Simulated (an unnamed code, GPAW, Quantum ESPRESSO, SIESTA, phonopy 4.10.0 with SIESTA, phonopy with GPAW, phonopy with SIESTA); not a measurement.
# Ag3HS (Pm-3m): modes at Γ in several programs, part 2 of 2

Wanted: relaxed cell and Γ modes of Ag3HS (Pm-3m), from more than one program.

GPAW 26.7.0; DFT PBE, scalar-relativistic, plane waves, GPAW PAW setups (first level; the others are named where they enter).

So far. Step 2 (A first look): No gap opens on this mesh, so smearing is kept; the start stands at -5.9 GPa. Step 6 (From forces to phonons, GPAW PBE (own cell)): The lowest optical mode at Γ is imaginary, 443i cm⁻¹.

The structure was built from a prototype and need not be the compound's stable phase.

## Step 7: Relaxing the cell, SIESTA PBE DZP

A level has its own equilibrium cell, which is sought here; levels that aren't relaxed below take the first one's cell. Strictly confined atomic orbitals (DZP) keep the basis small; forces then carry an error of the basis and a ripple from the real-space grid.

This step: DFT PBE, numerical atomic orbitals (DZP), PseudoDojo norm-conserving pseudopotentials converted to PSML (SIESTA 5.4.2).

relax.py

```python
import os
import numpy as np
from ase.io import read, write
from ase.units import Rydberg
from ase.calculators.siesta import Siesta
from ase.calculators.siesta.parameters import Species
from ase.constraints import FixSymmetry
from ase.optimize import BFGS
from ase.filters import FrechetCellFilter

def calculator(label):
    return Siesta(label='siesta', directory=label, command='mpirun -n 2 siesta < PREFIX.fdf > PREFIX.out', xc='PBE', basis_set='DZP',
                  energy_shift=0.002 * Rydberg, mesh_cutoff=800 * Rydberg, spin='non-polarized', pseudo_path=os.path.abspath('pseudo'), symlink_pseudos=True,
                  species=[Species(symbol=e, basis_set='DZP', pseudopotential=e + '.psml') for e in ['H', 'S', 'Ag']],
                  fdf_arguments={'kgrid.MonkhorstPack': ['8 0 0 0.0', '0 8 0 0.0', '0 0 8 0.0'], 'SCF.DM.Tolerance': 1e-6, 'MaxSCFIterations': 200, 'SCF.MustConverge': True,
                                 'ElectronicTemperature': '0.1 eV', 'SCF.Mixer.Weight': 0.2, 'SCF.Mixer.History': 8, 'Diag.ParallelOverK': True,
                                 'Grid.CellSampling': ['0.5 0.5 0.0', '0.5 0.0 0.5', '0.0 0.5 0.5']})

atoms = read('POSCAR')
atoms.set_constraint(FixSymmetry(atoms, symprec=1e-3))
atoms.calc = calculator('relax')
opt = BFGS(FrechetCellFilter(atoms), trajectory='relax.traj')
if not opt.run(fmax=0.002, steps=80):
    raise RuntimeError('relaxation not converged')
print('cell', atoms.cell.cellpar().round(4), 'volume per atom', round(atoms.get_volume() / len(atoms), 4))
```

POSCAR

```
H  S  Ag
 1.0000000000000000
     4.8350343999999978    0.0000000000000000    0.0000000000000000
     0.0000000000000000    4.8350343999999978    0.0000000000000000
     0.0000000000000000    0.0000000000000000    4.8350343999999978
 H   S   Ag 
   1   1   3
Direct
  0.0000000000000000  0.0000000000000000  0.0000000000000000
  0.5000000000000000  0.5000000000000000  0.5000000000000000
  0.5000000000000000  0.5000000000000000  0.0000000000000000
  0.5000000000000000  0.0000000000000000  0.5000000000000000
  0.0000000000000000  0.5000000000000000  0.5000000000000000
```

Run with:

```bash
$ python relax.py
```

What it wrote:

```text
[clock times left out]
Step          Energy          fmax
BFGS:    0   -12966.755379        0.166796
BFGS:    1   -12966.756538        0.158034
BFGS:    2   -12966.767156        0.009370
BFGS:    3   -12966.767191        0.000333
cell [ 4.8817  4.8817  4.8817 90.     90.     90.    ] volume per atom 23.2678
```

Relaxation path:

```
step  energy less that of the first step (eV)  volume (Å³)
   1                                   0.0000       113.03
   2                                  -0.0012       113.19
   3                                  -0.0118       116.15
   4                                  -0.0118       116.34
```

```
conventional cell, symmetrised  before  after  change
                         a (Å)   4.835  4.882  +1.0 %
                         b (Å)   4.835  4.882  +1.0 %
                         c (Å)   4.835  4.882  +1.0 %
              volume (Å³/atom)   22.61  23.27  +2.9 %
```

Final coordinates:

```cif
data_structure
_symmetry_space_group_name_H-M 'P 1'
_symmetry_Int_Tables_number 1
_cell_length_a 4.8817
_cell_length_b 4.8817
_cell_length_c 4.8817
_cell_angle_alpha 90.000
_cell_angle_beta 90.000
_cell_angle_gamma 90.000
_cell_volume 116.34
loop_
_atom_site_label
_atom_site_type_symbol
_atom_site_fract_x
_atom_site_fract_y
_atom_site_fract_z
_atom_site_occupancy
H1 H 0.00000 0.00000 0.00000 1
S2 S 0.50000 0.50000 0.50000 1
Ag3 Ag 0.50000 0.50000 0.00000 1
Ag4 Ag 0.50000 0.00000 0.50000 1
Ag5 Ag 0.00000 0.50000 0.50000 1
```

Worked out from the results:

```
volume per atom : 23.27 Å³
```

Its volume is 2.9 % above that of the first level.

## Step 8: Forces on displaced atoms, SIESTA PBE DZP (own cell)

forces.py

```python
import os
import numpy as np
from ase.io import read, write
from ase.units import Rydberg
from ase.calculators.siesta import Siesta
from ase.calculators.siesta.parameters import Species
from glob import glob

def calculator(label):
    return Siesta(label='siesta', directory=label, command='mpirun -n 2 siesta < PREFIX.fdf > PREFIX.out', xc='PBE', basis_set='DZP',
                  energy_shift=0.002 * Rydberg, mesh_cutoff=800 * Rydberg, spin='non-polarized', pseudo_path=os.path.abspath('pseudo'), symlink_pseudos=True,
                  species=[Species(symbol=e, basis_set='DZP', pseudopotential=e + '.psml') for e in ['H', 'S', 'Ag']],
                  fdf_arguments={'kgrid.MonkhorstPack': ['8 0 0 0.0', '0 8 0 0.0', '0 0 8 0.0'], 'SCF.DM.Tolerance': 1e-6, 'MaxSCFIterations': 200, 'SCF.MustConverge': True,
                                 'ElectronicTemperature': '0.1 eV', 'SCF.Mixer.Weight': 0.2, 'SCF.Mixer.History': 8, 'Diag.ParallelOverK': True,
                                 'Grid.CellSampling': ['0.5 0.5 0.0', '0.5 0.0 0.5', '0.0 0.5 0.5']})

forces = []
for name in sorted(glob('POSCAR-*')):
    atoms = read(name, format='vasp')
    atoms.calc = calculator(name.replace('POSCAR', 'disp'))
    forces.append(atoms.get_forces())
    print(name, 'energy', round(atoms.get_potential_energy(), 6), 'eV  largest force', round(float(abs(forces[-1]).max()), 5), 'eV/A', flush=True)
np.save('forces.npy', np.array(forces))
```

POSCAR

```
H  S  Ag
 1.0000000000000000
     4.8817430999999978    0.0000000000000000    0.0000000000000000
     0.0000000000000000    4.8817430999999978    0.0000000000000000
     0.0000000000000000    0.0000000000000000    4.8817430999999978
 H   S   Ag 
   1   1   3
Direct
  0.0000000000000000  0.0000000000000000  0.0000000000000000
  0.5000000000000000  0.5000000000000000  0.5000000000000000
  0.5000000000000000  0.5000000000000000  0.0000000000000000
  0.5000000000000000  0.0000000000000000  0.5000000000000000
  0.0000000000000000  0.5000000000000000  0.5000000000000000
```

displace.py

```python
import phonopy
from phonopy.interface.calculator import read_crystal_structure, write_supercells_with_displacements

cell, info = read_crystal_structure('POSCAR', interface_mode='vasp')
ph = phonopy.Phonopy(cell, supercell_matrix=[1, 1, 1], primitive_matrix='P')
ph.generate_displacements(distance=0.02)
write_supercells_with_displacements('vasp', ph.supercell, ph.supercells_with_displacements)
ph.save('phonopy_disp.yaml')
print(len(ph.supercells_with_displacements), 'displaced supercells of', len(ph.supercell), 'atoms')
```

Run with:

```bash
$ python displace.py
$ python forces.py
```

What it wrote:

```text
POSCAR-001 energy -12966.753057 eV  largest force 0.01451 eV/A
POSCAR-002 energy -12966.751157 eV  largest force 0.20146 eV/A
POSCAR-003 energy -12966.752059 eV  largest force 0.14255 eV/A
```

Worked out from the results:

- net force left over, by displaced cell: 1.00e-5, 6.00e-5, 4.00e-5 eV/Å

The largest force components lie between 0.015 and 0.20 eV/Å.

## Step 9: Force constants by phonopy, SIESTA PBE DZP (own cell)

phonons.py

```python
import numpy as np
import phonopy

ph = phonopy.load('phonopy_disp.yaml', produce_fc=False, is_nac=False)
f = np.load('forces.npy')
ph.forces = f - f.mean(axis=1, keepdims=True)
ph.produce_force_constants()
ph.symmetrize_force_constants()
ph.run_qpoints([[0, 0, 0]])
print('THz', np.round(ph.qpoints.frequencies[0], 3))
ph.set_irreps([0, 0, 0], degeneracy_tolerance=0.05)
ph.show_irreps()
```

Run with:

```bash
$ python phonons.py
```

What it wrote:

```text
THz [-13.421 -13.421 -13.421  -2.087  -2.087  -2.087  -1.848  -1.848  -1.848
  -0.      0.      0.      9.703   9.703   9.703]

-------------------------------
  Irreducible representations
-------------------------------
q-point: [0. 0. 0.]
Point group: m-3m
Point group at q-point: m-3m

Original rotation matrices:

     1         2         3         4         5         6
 --------  --------  --------  --------  --------  --------
  1  0  0  -1  0  0   0 -1  0   0  1  0  -1  0  0   1  0  0
  0  1  0   0 -1  0   1  0  0  -1  0  0   0 -1  0   0  1  0
  0  0  1   0  0 -1   0  0  1   0  0 -1   0  0  1   0  0 -1

     7         8         9        10        11        12
 --------  --------  --------  --------  --------  --------
  0  1  0   0 -1  0   1  0  0  -1  0  0   0 -1  0   0  1  0
 -1  0  0   1  0  0   0 -1  0   0  1  0  -1  0  0   1  0  0
  0  0  1   0  0 -1   0  0 -1   0  0  1   0  0 -1   0  0  1

    13        14        15        16        17        18
 --------  --------  --------  --------  --------  --------
 -1  0  0   1  0  0   0  1  0   0 -1  0   0  0  1   0  0 -1
  0  1  0   0 -1  0   1  0  0  -1  0  0   1  0  0  -1  0  0
  0  0 -1   0  0  1   0  0 -1   0  0  1   0  1  0   0 -1  0

    19        20        21        22        23        24
 --------  --------  --------  --------  --------  --------
  0  0  1   0  0 -1   0  0  1   0  0 -1   0  0  1   0  0 -1
  0 -1  0   0  1  0  -1  0  0   1  0  0   0  1  0   0 -1  0
  1  0  0  -1  0  0   0 -1  0   0  1  0  -1  0  0   1  0  0

    25        26        27        28        29        30
 --------  --------  --------  --------  --------  --------
  0  0 -1   0  0  1   0  0 -1   0  0  1   0  0 -1   0  0  1
  1  0  0  -1  0  0   0 -1  0   0  1  0  -1  0  0   1  0  0
  0 -1  0   0  1  0  -1  0  0   1  0  0   0  1  0   0 -1  0

    31        32        33        34        35        36
 --------  --------  --------  --------  --------  --------
  0  0 -1   0  0  1   0  1  0   0 -1  0   1  0  0  -1  0  0
[...]
37        38        39        40        41        42
 --------  --------  --------  --------  --------  --------
[...]
43        44        45        46        47        48
 --------  --------  --------  --------  --------  --------
[...]
Transformation matrix:

 1.000  0.000  0.000
 0.000  1.000  0.000
 0.000  0.000  1.000

Rotation matrices after transformation matrix:

     E         i        C4        S4       C4^2       sgh
 --------  --------  --------  --------  --------  --------
[...]
C4        S4       C4^2       sgh       C2        sgd
 --------  --------  --------  --------  --------  --------
[...]
C4^2       sgh       C2        sgd       C3        S6
 --------  --------  --------  --------  --------  --------
[...]
C2        sgd       C3        S6        C4        S4
 --------  --------  --------  --------  --------  --------
[...]
C3        S6        C2        sgd       C3        S6
 --------  --------  --------  --------  --------  --------
[...]
C4        S4        C3        S6        C4        S4
 --------  --------  --------  --------  --------  --------
[...]
0  1  0   0 -1  0   0  0  1   0  0 -1   0  0  1   0  0 -1
  1  0  0  -1  0  0   1  0  0  -1  0  0   0 -1  0   0  1  0

    C3        S6        C2        sgd       C3        S6
 --------  --------  --------  --------  --------  --------
  0 -1  0   0  1  0  -1  0  0   1  0  0   0 -1  0   0  1  0
  0  0  1   0  0 -1   0  0  1   0  0 -1   0  0 -1   0  0  1
 -1  0  0   1  0  0   0  1  0   0 -1  0   1  0  0  -1  0  0

    C2        sgd       C3        S6        C4        S4
 --------  --------  --------  --------  --------  --------
 -1  0  0   1  0  0   0  1  0   0 -1  0   1  0  0  -1  0  0
  0  0 -1   0  0  1   0  0 -1   0  0  1   0  0 -1   0  0  1
  0 -1  0   0  1  0  -1  0  0   1  0  0   0  1  0   0 -1  0

Character table:

  1 ( -13.421): T1u
    ( 3,   0.0) ( 3, 180.0) ( 1,   0.0) ( 1, 180.0) ( 1, 180.0) ( 1,   0.0)
    ( 1,   0.0) ( 1, 180.0) ( 1, 180.0) ( 1,   0.0) ( 1, 180.0) ( 1,   0.0)
    ( 1, 180.0) ( 1,   0.0) ( 1, 180.0) ( 1,   0.0) ( 0,   0.0) ( 0,   0.0)
    ( 1, 180.0) ( 1,   0.0) ( 0,   0.0) ( 0,   0.0) ( 1,   0.0) ( 1, 180.0)
    ( 0,   0.0) ( 0,   0.0) ( 1, 180.0) ( 1,   0.0) ( 0,   0.0) ( 0,   0.0)
    ( 1,   0.0) ( 1, 180.0) ( 0,   0.0) ( 0,   0.0) ( 1,   0.0) ( 1, 180.0)
    ( 0,   0.0) ( 0,   0.0) ( 1, 180.0) ( 1,   0.0) ( 0,   0.0) ( 0,   0.0)
    ( 1, 180.0) ( 1,   0.0) ( 0,   0.0) ( 0,   0.0) ( 1,   0.0) ( 1, 180.0)

  4 (  -2.087): T1u
    ( 3,   0.0) ( 3, 180.0) ( 1,   0.0) ( 1, 180.0) ( 1, 180.0) ( 1,   0.0)
    ( 1,   0.0) ( 1, 180.0) ( 1, 180.0) ( 1,   0.0) ( 1, 180.0) ( 1,   0.0)
    ( 1, 180.0) ( 1,   0.0) ( 1, 180.0) ( 1,   0.0) ( 0,   0.0) ( 0,   0.0)
    ( 1, 180.0) ( 1,   0.0) ( 0,   0.0) ( 0,   0.0) ( 1,   0.0) ( 1, 180.0)
    ( 0,   0.0) ( 0,   0.0) ( 1, 180.0) ( 1,   0.0) ( 0,   0.0) ( 0,   0.0)
    ( 1,   0.0) ( 1, 180.0) ( 0,   0.0) ( 0,   0.0) ( 1,   0.0) ( 1, 180.0)
    ( 0,   0.0) ( 0,   0.0) ( 1, 180.0) ( 1,   0.0) ( 0,   0.0) ( 0,   0.0)
    ( 1, 180.0) ( 1,   0.0) ( 0,   0.0) ( 0,   0.0) ( 1,   0.0) ( 1, 180.0)

  7 (  -1.848): T2u
[...]
10 (  -0.000): T1u
[...]
13 (   9.703): T1u
    ( 3,   0.0) ( 3, 180.0) ( 1,   0.0) ( 1, 180.0) ( 1, 180.0) ( 1,   0.0)
    ( 1,   0.0) ( 1, 180.0) ( 1, 180.0) ( 1,   0.0) ( 1, 180.0) ( 1,   0.0)
    ( 1, 180.0) ( 1,   0.0) ( 1, 180.0) ( 1,   0.0) ( 0,   0.0) ( 0,   0.0)
    ( 1, 180.0) ( 1,   0.0) ( 0,   0.0) ( 0,   0.0) ( 1,   0.0) ( 1, 180.0)
    ( 0,   0.0) ( 0,   0.0) ( 1, 180.0) ( 1,   0.0) ( 0,   0.0) ( 0,   0.0)
    ( 1,   0.0) ( 1, 180.0) ( 0,   0.0) ( 0,   0.0) ( 1,   0.0) ( 1, 180.0)
    ( 0,   0.0) ( 0,   0.0) ( 1, 180.0) ( 1,   0.0) ( 0,   0.0) ( 0,   0.0)
    ( 1, 180.0) ( 1,   0.0) ( 0,   0.0) ( 0,   0.0) ( 1,   0.0) ( 1, 180.0)
```

Worked out from the results:

| Property | Result |
| --- | --- |
| highest optical zone-centre mode (no LO-TO term) | 323.6 cm⁻¹ |
| lowest optical zone-centre mode | -447.7 cm⁻¹ |

No LO-TO term; unit eigenvectors of the mass-weighted matrix. The modes at Γ (shares of kinetic energy by element, %) (negative means imaginary):

| mode | frequency (cm⁻¹) | symmetry | H % | S % | Ag % |
| --- | --- | --- | --- | --- | --- |
| 1 | -447.7 | T1u | 98 | 1 | 1 |
| 2 | -447.7 | T1u | 98 | 1 | 1 |
| 3 | -447.7 | T1u | 98 | 1 | 1 |
| 4 | -69.6 | T1u | 1 | 17 | 82 |
| 5 | -69.6 | T1u | 1 | 17 | 82 |
| 6 | -69.6 | T1u | 1 | 17 | 82 |
| 7 | -61.6 | T2u | 0 | 0 | 100 |
| 8 | -61.6 | T2u | 0 | 0 | 100 |
| 9 | -61.6 | T2u | 0 | 0 | 100 |
| 10 | 0.0 | T1u | 0 | 9 | 91 |
| 11 | 0.0 | T1u | 0 | 9 | 91 |
| 12 | 0.0 | T1u | 0 | 9 | 91 |
| 13 | 323.6 | T1u | 1 | 73 | 26 |
| 14 | 323.6 | T1u | 1 | 73 | 26 |
| 15 | 323.6 | T1u | 1 | 73 | 26 |

The highest optical mode goes from 324.6 cm⁻¹ in the first level to 323.6 cm⁻¹, in a cell 2.9 % larger.

## Step 10: Side by side: GPAW PBE 650 (own cell) and SIESTA PBE DZP (own cell)

Both runs label their modes, so like is set beside like.

Worked out from the results:

- root-mean-square difference: 2.83 cm⁻¹
- largest difference: 4.37 cm⁻¹

Optical modes, paired by symmetry label. Frequencies side by side, by row:

```
q (reciprocal lattice)  mode  GPAW PBE 650 (own cell) (cm⁻¹)  SIESTA PBE DZP (own cell) (cm⁻¹)
                 0 0 0     1                          -443.3                            -447.7
                 0 0 0     2                          -443.3                            -447.7
                 0 0 0     3                          -443.3                            -447.7
                 0 0 0     4                          -72.43                            -69.61
                 0 0 0     5                          -72.43                            -69.61
                 0 0 0     6                          -72.43                            -69.61
                 0 0 0     7                          -63.67                            -61.64
                 0 0 0     8                          -63.67                            -61.64
                 0 0 0     9                          -63.67                            -61.64
                 0 0 0    13                           324.6                             323.6
                 0 0 0    14                           324.6                             323.6
                 0 0 0    15                           324.6                             323.6
```

The largest difference on the solved modes is 4.4 cm⁻¹, 0.99 % of the first level's largest frequency in size, on a mode that goes from 443i to 448i cm⁻¹.

## Step 11: All levels side by side

Results are set side by side.

Optical modes at the zone centre, no LO-TO term. Levels:

```csv
level,volume (Å³/atom),highest (cm⁻¹),median (cm⁻¹),lowest optical (cm⁻¹),imaginary modes
GPAW PBE 650 (own cell),22.61,324.6,-68.1,-443.3,9
SIESTA PBE DZP (own cell),23.27,323.6,-65.6,-447.7,9
```

The highest mode spans 323.6 to 324.6 cm⁻¹ over the rows.

## Step 12: Results

* space group after relaxation: Pm-3m
* highest and lowest optical mode, GPAW PBE 650 (own cell): 325 and -443 cm⁻¹
* highest and lowest optical mode, SIESTA PBE DZP (own cell): 324 and -448 cm⁻¹
* highest optical zone-centre mode (no LO-TO term) (first level): 324.6 cm⁻¹

In words: With GPAW PBE the optical modes of Ag3HS at the zone centre run from 443i to 325 cm⁻¹, so the structure is a saddle point at this level. Each in its own relaxed cell, SIESTA PBE DZP misses GPAW PBE 650 by 0.64 % of its largest frequency in size (root mean square). Imaginary modes count as negative numbers here; near zero a small change of the force constants moves a frequency far, so these shares overstate differences in soft modes and another measure could rank the levels otherwise. The levels ran on unlike k meshes (6×6×6 and 8×8×8), which enters the differences in a metal. No phonons were obtained from Quantum ESPRESSO PBE. Every level has imaginary modes at the zone centre, so this structure is a saddle point. These are harmonic frequencies at zero temperature: anharmonic shifts and linewidths and thermal expansion are left out. In a metal the frequencies hang on the k mesh and the smearing, most of all near Kohn anomalies. The structure is a hypothetical one, built on a prototype. The electrons are smeared by 0.1 eV in the forces, which acts like an electron temperature; in a metal or semimetal, modes can move by several per cent with it and with the k mesh.

[Host names and launcher messages were left out of these logs when they were recorded.]

[Logs are printed without paths, hosts, clocks, repeated set-up lines and the standing remarks that a program may print on its own settings, such as how far it seeks lower states.]

[Hosts, paths, dates, database ids (printed as entryN), source tags and the programs' standing remarks are cut or masked in the printed files.]

[This study's Quantum ESPRESSO runs used version 7.5.]
